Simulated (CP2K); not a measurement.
# NEXAFS of ethynylallene from linear-response TDDFT, part 2 of 3

Wanted: line positions and strengths at the C K edge of ethynylallene.

CP2K 2026.2; core excitations of ethynylallene by linear-response TDDFT with core-valence separation.

So far. Step 2 (Relaxing the start structure): The optimisation converged. Bond lengths (Å): C1–C2 1.215, C2–C3 1.421, C3–C4 1.322, C4–C5 1.305, C–H 1.070 to 1.096.

### 4. GW2X correction, C K edge

Level of this step: core excitations by linear-response TDDFT with core-valence separation, all-electron GAPW, PBEh(45%), GW2X correction of the core level (CP2K).

Changed: GW2X switched on. The orbitals of the earlier run with this functional and basis are copied in, so most of the SCF is skipped.

run.inp

```
&GLOBAL
  PROJECT mol
  RUN_TYPE ENERGY
  PRINT_LEVEL LOW
  PREFERRED_DIAG_LIBRARY SCALAPACK
&END GLOBAL
&FORCE_EVAL
  &DFT
    BASIS_SET_FILE_NAME EMSL_BASIS_SETS
    POTENTIAL_FILE_NAME POTENTIAL
    AUTO_BASIS RI_XAS MEDIUM
    CHARGE 0
    &MGRID
      CUTOFF 300
      REL_CUTOFF 50
      NGRIDS 5
    &END MGRID
    &QS
      METHOD GAPW
    &END QS
    &POISSON
      PERIODIC NONE
      PSOLVER WAVELET
    &END POISSON
    &SCF
      SCF_GUESS RESTART
      EPS_SCF 1.0E-07
      MAX_SCF 60
    &END SCF
    &XC
      &XC_FUNCTIONAL
        &HYB_GGA_XC_PBEH
          _BETA 0.45
        &END HYB_GGA_XC_PBEH
      &END XC_FUNCTIONAL
      &HF
        FRACTION 0.45
        &MEMORY
          MAX_MEMORY 4800
        &END MEMORY
      &END HF
    &END XC
    &XAS_TDP
      &DONOR_STATES
        DEFINE_EXCITED BY_INDEX
        ATOM_LIST 1 2 3 4 5
        STATE_TYPES 1s 1s 1s 1s 1s
        N_SEARCH 5
        LOCALIZE
      &END DONOR_STATES
      TAMM_DANCOFF T
      N_EXCITED 30
      GRID C 150 200
      &KERNEL
        RI_REGION 3
        &XC_FUNCTIONAL
          &HYB_GGA_XC_PBEH
            _BETA 0.45
          &END HYB_GGA_XC_PBEH
        &END XC_FUNCTIONAL
        &EXACT_EXCHANGE
          FRACTION 0.45
        &END EXACT_EXCHANGE
      &END KERNEL
      &GW2X
      &END GW2X
    &END XAS_TDP
    &LOCALIZE
    &END LOCALIZE
  &END DFT
  &SUBSYS
    &CELL
      ABC 15 15 15
      PERIODIC NONE
    &END CELL
    &TOPOLOGY
      &CENTER_COORDINATES
      &END CENTER_COORDINATES
    &END TOPOLOGY
    &COORD
      C     2.518185    0.665995    0.337277
      C     1.510432    0.084102   -0.013033
      C     0.355100   -0.619495   -0.449164
      C    -0.882972   -0.272066   -0.141472
      C    -2.113127    0.054729    0.146858
      H     3.396868    1.190597    0.649585
      H     0.508768   -1.503421   -1.078131
      H    -2.681286    0.740430   -0.486454
      H    -2.611968   -0.340872    1.034534
    &END COORD
    &KIND C
      BASIS_SET aug-cc-pVDZ
      POTENTIAL ALL
    &END KIND
    &KIND H
      BASIS_SET aug-cc-pVDZ
      POTENTIAL ALL
    &END KIND
  &END SUBSYS
&END FORCE_EVAL
```

Command:

```
$ OMP_NUM_THREADS=2 cp2k.psmp -i run.inp -o run.out
```

Numbers of over 12 decimals in the logs are rounded to 6 here.

Log:

```text
 [... SCF ...]
 Total energy:                                              -192.590761
 [...]
  # Start of calculations for donor state of type 1s for atom   3 of kind C
    The following localized MO(s) have been associated with the donor state(s)
    based on the overlap with the components of a minimal STO basis:
                                             Spin   MO index     overlap(sum)
                                                1          2          0.98126
    The next best overlap for spin 1 is 0.00000 for MO with index    1
    Mulliken population analysis retricted to the associated MO(s) yields:
                                                  Spin  MO index     charge
                                                     1         2      0.980
    - GW2X correction for donor MO with spin  1 and MO index    2:
                             iteration                convergence (eV)
                                     1                       11.235864
                                     2                        1.972959
                                     3                        0.024750
                                     4                        0.000003
      Final GW2X shift for this donor MO (eV):   5.860274
    Calculations done:
    First singlet XAS excitation energy (eV):                287.848880
    Ionization potentials for XPS (GW2X):                    292.890814
  # Start of calculations for donor state of type 1s for atom   4 of kind C
    The following localized MO(s) have been associated with the donor state(s)
    based on the overlap with the components of a minimal STO basis:
                                             Spin   MO index     overlap(sum)
                                                1          1          0.98788
    The next best overlap for spin 1 is 0.00000 for MO with index    1
    Mulliken population analysis retricted to the associated MO(s) yields:
                                                  Spin  MO index     charge
                                                     1         1      0.987
    - GW2X correction for donor MO with spin  1 and MO index    1:
                             iteration                convergence (eV)
[...]
Final GW2X shift for this donor MO (eV):   5.533779
    Calculations done:
    First singlet XAS excitation energy (eV):                286.924327
    Ionization potentials for XPS (GW2X):                    292.702945
  # Computing the RI 3-center Exchange integrals for batch    2(/   3) of 1 atoms of kind: C
  # Start of calculations for donor state of type 1s for atom   5 of kind C
    The following localized MO(s) have been associated with the donor state(s)
    based on the overlap with the components of a minimal STO basis:
                                             Spin   MO index     overlap(sum)
[...]
The next best overlap for spin 1 is 0.00000 for MO with index    1
    Mulliken population analysis retricted to the associated MO(s) yields:
                                                  Spin  MO index     charge
[...]
- GW2X correction for donor MO with spin  1 and MO index    3:
                             iteration                convergence (eV)
[...]
Final GW2X shift for this donor MO (eV):   6.146998
    Calculations done:
    First singlet XAS excitation energy (eV):                287.739553
    Ionization potentials for XPS (GW2X):                    292.675195
  # Computing the RI 3-center Exchange integrals for batch    3(/   3) of 2 atoms of kind: C
  # Start of calculations for donor state of type 1s for atom   1 of kind C
    The following localized MO(s) have been associated with the donor state(s)
    based on the overlap with the components of a minimal STO basis:
                                             Spin   MO index     overlap(sum)
[...]
The next best overlap for spin 1 is 0.00000 for MO with index    1
    Mulliken population analysis retricted to the associated MO(s) yields:
                                                  Spin  MO index     charge
[...]
- GW2X correction for donor MO with spin  1 and MO index    5:
                             iteration                convergence (eV)
[...]
Final GW2X shift for this donor MO (eV):   5.953741
    Calculations done:
    First singlet XAS excitation energy (eV):                287.506822
    Ionization potentials for XPS (GW2X):                    292.017913
  # Start of calculations for donor state of type 1s for atom   2 of kind C
    The following localized MO(s) have been associated with the donor state(s)
    based on the overlap with the components of a minimal STO basis:
                                             Spin   MO index     overlap(sum)
                                                1          4          0.98618
    The next best overlap for spin 1 is 0.00000 for MO with index    1
    Mulliken population analysis retricted to the associated MO(s) yields:
                                                  Spin  MO index     charge
                                                     1         4      0.985
    - GW2X correction for donor MO with spin  1 and MO index    4:
                             iteration                convergence (eV)
[...]
3                        0.031147
                                     4                        0.000006
      Final GW2X shift for this donor MO (eV):   5.813761
    Calculations done:
    First singlet XAS excitation energy (eV):                287.804468
    Ionization potentials for XPS (GW2X):                    292.212987
  !===========================================================================!
  !     End of TDDFPT driven X-rays absorption spectroscopy calculations      !
  !===========================================================================!
 ENERGY| Total FORCE_EVAL ( QS ) energy [hartree]           -191.543022
```

It took 41 s on 2 threads of Arm Neoverse V1, shared host; peak memory 2 GiB; 71 s of CPU time.

The closing ENERGY line (-191.543 Ha) differs from the SCF total energy (-192.591 Ha); it is printed after the GW2X step and isn't used here.

Against PBEh(45%) in aug-cc-pVDZ, the leading lines move by +5.96 eV (C1, to 287.51), +5.81 eV (C2, to 287.80), +5.86 eV (C3, to 287.85), +5.53 eV (C4, to 286.92) and +6.15 eV (C5, to 287.74).

| atom | GW2X shift (eV) | core ionisation energy (eV) | leading line (eV) | term value (eV) |
| --- | --- | --- | --- | --- |
| C1 | 5.95 | 292.02 | 287.51 | 4.51 |
| C2 | 5.81 | 292.21 | 287.80 | 4.41 |
| C3 | 5.86 | 292.89 | 287.85 | 5.04 |
| C4 | 5.53 | 292.70 | 286.92 | 5.78 |
| C5 | 6.15 | 292.68 | 287.74 | 4.94 |

### 5. Another functional, C K edge

Changed: functional from PBEh(45%) to PBE.

run.inp

```
&GLOBAL
  PROJECT mol
  RUN_TYPE ENERGY
  PRINT_LEVEL LOW
  PREFERRED_DIAG_LIBRARY SCALAPACK
&END GLOBAL
&FORCE_EVAL
  &DFT
    BASIS_SET_FILE_NAME EMSL_BASIS_SETS
    POTENTIAL_FILE_NAME POTENTIAL
    AUTO_BASIS RI_XAS MEDIUM
    CHARGE 0
    &MGRID
      CUTOFF 300
      REL_CUTOFF 50
      NGRIDS 5
    &END MGRID
    &QS
      METHOD GAPW
    &END QS
    &POISSON
      PERIODIC NONE
      PSOLVER WAVELET
    &END POISSON
    &SCF
      SCF_GUESS ATOMIC
      EPS_SCF 1.0E-07
      MAX_SCF 60
    &END SCF
    &XC
      &XC_FUNCTIONAL
        &PBE
        &END PBE
      &END XC_FUNCTIONAL
    &END XC
    &XAS_TDP
      &DONOR_STATES
        DEFINE_EXCITED BY_INDEX
        ATOM_LIST 1 2 3 4 5
        STATE_TYPES 1s 1s 1s 1s 1s
        N_SEARCH 5
        LOCALIZE
      &END DONOR_STATES
      TAMM_DANCOFF T
      N_EXCITED 30
      GRID C 150 200
      &KERNEL
        RI_REGION 3
        &XC_FUNCTIONAL
          &PBE
          &END PBE
        &END XC_FUNCTIONAL
      &END KERNEL
    &END XAS_TDP
    &LOCALIZE
    &END LOCALIZE
  &END DFT
  &SUBSYS
    &CELL
      ABC 15 15 15
      PERIODIC NONE
    &END CELL
    &TOPOLOGY
      &CENTER_COORDINATES
      &END CENTER_COORDINATES
    &END TOPOLOGY
    &COORD
      C     2.518185    0.665995    0.337277
      C     1.510432    0.084102   -0.013033
      C     0.355100   -0.619495   -0.449164
      C    -0.882972   -0.272066   -0.141472
      C    -2.113127    0.054729    0.146858
      H     3.396868    1.190597    0.649585
      H     0.508768   -1.503421   -1.078131
      H    -2.681286    0.740430   -0.486454
      H    -2.611968   -0.340872    1.034534
    &END COORD
    &KIND C
      BASIS_SET aug-cc-pVDZ
      POTENTIAL ALL
    &END KIND
    &KIND H
      BASIS_SET aug-cc-pVDZ
      POTENTIAL ALL
    &END KIND
  &END SUBSYS
&END FORCE_EVAL
```

Log:

```text
 [... SCF ...]
 Total energy:                                              -192.565039
 [...]
  # Start of calculations for donor state of type 1s for atom   3 of kind C
    The following localized MO(s) have been associated with the donor state(s)
    based on the overlap with the components of a minimal STO basis:
                                             Spin   MO index     overlap(sum)
                                                1          1          0.97249
[...]
Mulliken population analysis retricted to the associated MO(s) yields:
                                                  Spin  MO index     charge
                                                     1         4      0.979
    Calculations done:
    First singlet XAS excitation energy (eV):                265.113819
  !===========================================================================!
  !     End of TDDFPT driven X-rays absorption spectroscopy calculations      !
  !===========================================================================!
 ENERGY| Total FORCE_EVAL ( QS ) energy [hartree]           -192.565039
```

Wall time 93 s (2 threads); peak memory 1.7 GiB; 2.5 min of CPU time.

Against PBEh(45%) in aug-cc-pVDZ, the leading lines move by -13.83 eV (C1, to 267.72), -13.31 eV (C3, to 268.68), -12.64 eV (C4, to 268.75) and -12.82 eV (C5, to 268.77); the strength of C1's goes from 0.0420 to 0.0137, so the two may not be the same state. For C2 the rule picks another line of the list in the two runs, so no shift is given.

### 6. Another basis, C K edge

Changed: basis from aug-cc-pVDZ to pc-2.

run.inp

```
&GLOBAL
  PROJECT mol
  RUN_TYPE ENERGY
  PRINT_LEVEL LOW
  PREFERRED_DIAG_LIBRARY SCALAPACK
&END GLOBAL
&FORCE_EVAL
  &DFT
    BASIS_SET_FILE_NAME EMSL_BASIS_SETS
    POTENTIAL_FILE_NAME POTENTIAL
    AUTO_BASIS RI_XAS MEDIUM
    CHARGE 0
    &MGRID
      CUTOFF 300
      REL_CUTOFF 50
      NGRIDS 5
    &END MGRID
    &QS
      METHOD GAPW
    &END QS
    &POISSON
      PERIODIC NONE
      PSOLVER WAVELET
    &END POISSON
    &SCF
      SCF_GUESS ATOMIC
      EPS_SCF 1.0E-07
      MAX_SCF 60
    &END SCF
    &XC
      &XC_FUNCTIONAL
        &HYB_GGA_XC_PBEH
          _BETA 0.45
        &END HYB_GGA_XC_PBEH
      &END XC_FUNCTIONAL
      &HF
        FRACTION 0.45
        &MEMORY
          MAX_MEMORY 4800
        &END MEMORY
      &END HF
    &END XC
    &XAS_TDP
      &DONOR_STATES
        DEFINE_EXCITED BY_INDEX
        ATOM_LIST 1 2 3 4 5
        STATE_TYPES 1s 1s 1s 1s 1s
        N_SEARCH 5
        LOCALIZE
      &END DONOR_STATES
      TAMM_DANCOFF T
      N_EXCITED 30
      GRID C 150 200
      &KERNEL
        RI_REGION 3
        &XC_FUNCTIONAL
          &HYB_GGA_XC_PBEH
            _BETA 0.45
          &END HYB_GGA_XC_PBEH
        &END XC_FUNCTIONAL
        &EXACT_EXCHANGE
          FRACTION 0.45
        &END EXACT_EXCHANGE
      &END KERNEL
    &END XAS_TDP
    &LOCALIZE
    &END LOCALIZE
  &END DFT
  &SUBSYS
    &CELL
      ABC 15 15 15
      PERIODIC NONE
    &END CELL
    &TOPOLOGY
      &CENTER_COORDINATES
      &END CENTER_COORDINATES
    &END TOPOLOGY
    &COORD
      C     2.518185    0.665995    0.337277
      C     1.510432    0.084102   -0.013033
      C     0.355100   -0.619495   -0.449164
      C    -0.882972   -0.272066   -0.141472
      C    -2.113127    0.054729    0.146858
      H     3.396868    1.190597    0.649585
      H     0.508768   -1.503421   -1.078131
      H    -2.681286    0.740430   -0.486454
      H    -2.611968   -0.340872    1.034534
    &END COORD
    &KIND C
      BASIS_SET pc-2
      POTENTIAL ALL
    &END KIND
    &KIND H
      BASIS_SET pc-2
      POTENTIAL ALL
    &END KIND
  &END SUBSYS
&END FORCE_EVAL
```

Log:

```text
 [... SCF ...]
 Total energy:                                              -192.640074
 [...]
  # Start of calculations for donor state of type 1s for atom   3 of kind C
    The following localized MO(s) have been associated with the donor state(s)
    based on the overlap with the components of a minimal STO basis:
                                             Spin   MO index     overlap(sum)
                                                1          2          0.99864
[...]
Mulliken population analysis retricted to the associated MO(s) yields:
                                                  Spin  MO index     charge
                                                     1         4      0.999
    Calculations done:
    First singlet XAS excitation energy (eV):                281.605024
  !===========================================================================!
  !     End of TDDFPT driven X-rays absorption spectroscopy calculations      !
  !===========================================================================!
 ENERGY| Total FORCE_EVAL ( QS ) energy [hartree]           -192.640074
```

Wall time 2 min (2 threads); peak memory 2.5 GiB; 3.3 min of CPU time.

Against PBEh(45%) in aug-cc-pVDZ, the leading lines move by -0.35 eV (C1, to 281.20), -0.38 eV (C2, to 281.61), -0.35 eV (C3, to 281.64), -0.37 eV (C4, to 281.02) and -0.35 eV (C5, to 281.24); the strength of C1's goes from 0.0420 to 0.0445.

| atom | energy (eV) | states | strength, one atom |
| --- | --- | --- | --- |
| C1 (bonded to C and H) | 281.20 | 1 | 0.0445 |
|  | 281.72 | 1 | 0.0497 |
|  | 284.35 | 1 | 0.0105 |
|  | 285.42 | 1 | 0.0052 |
| C2 (bonded to 2 C) | 281.61 | 1 | 0.0340 |
|  | 281.92 | 1 | 0.0535 |
|  | 284.30 | 1 | 0.0072 |
|  | 284.86 | 1 | 0.0302 |
| C3 (bonded to 2 C and H) | 281.64 | 1 | 0.0404 |
|  | 283.63 | 1 | 0.0032 |
|  | 285.08 | 1 | 0.0040 |
|  | 285.65 | 1 | 0.0026 |
| C4 (bonded to 2 C) | 281.02 | 1 | 0.0604 |
|  | 281.47 | 1 | 0.0604 |
|  | 286.21 | 1 | 0.0021 |
|  | 286.95 | 1 | 0.0029 |
| C5 (bonded to C and 2 H) | 281.24 | 1 | 0.0502 |
|  | 282.70 | 1 | 0.0017 |
|  | 284.47 | 1 | 0.0055 |
|  | 285.58 | 1 | 0.0306 |

[end of part 2 of 3]

[Banner, clock and machine lines of the logs are left out without a mark of their own.]

[Logs are printed without paths, hosts, clocks, repeated set-up lines and the standing remarks that a program may print on its own settings, such as how far it seeks lower states.]

[Hosts, paths, dates, database ids (printed as entryN), source tags and the programs' standing remarks are cut or masked in the printed files.]
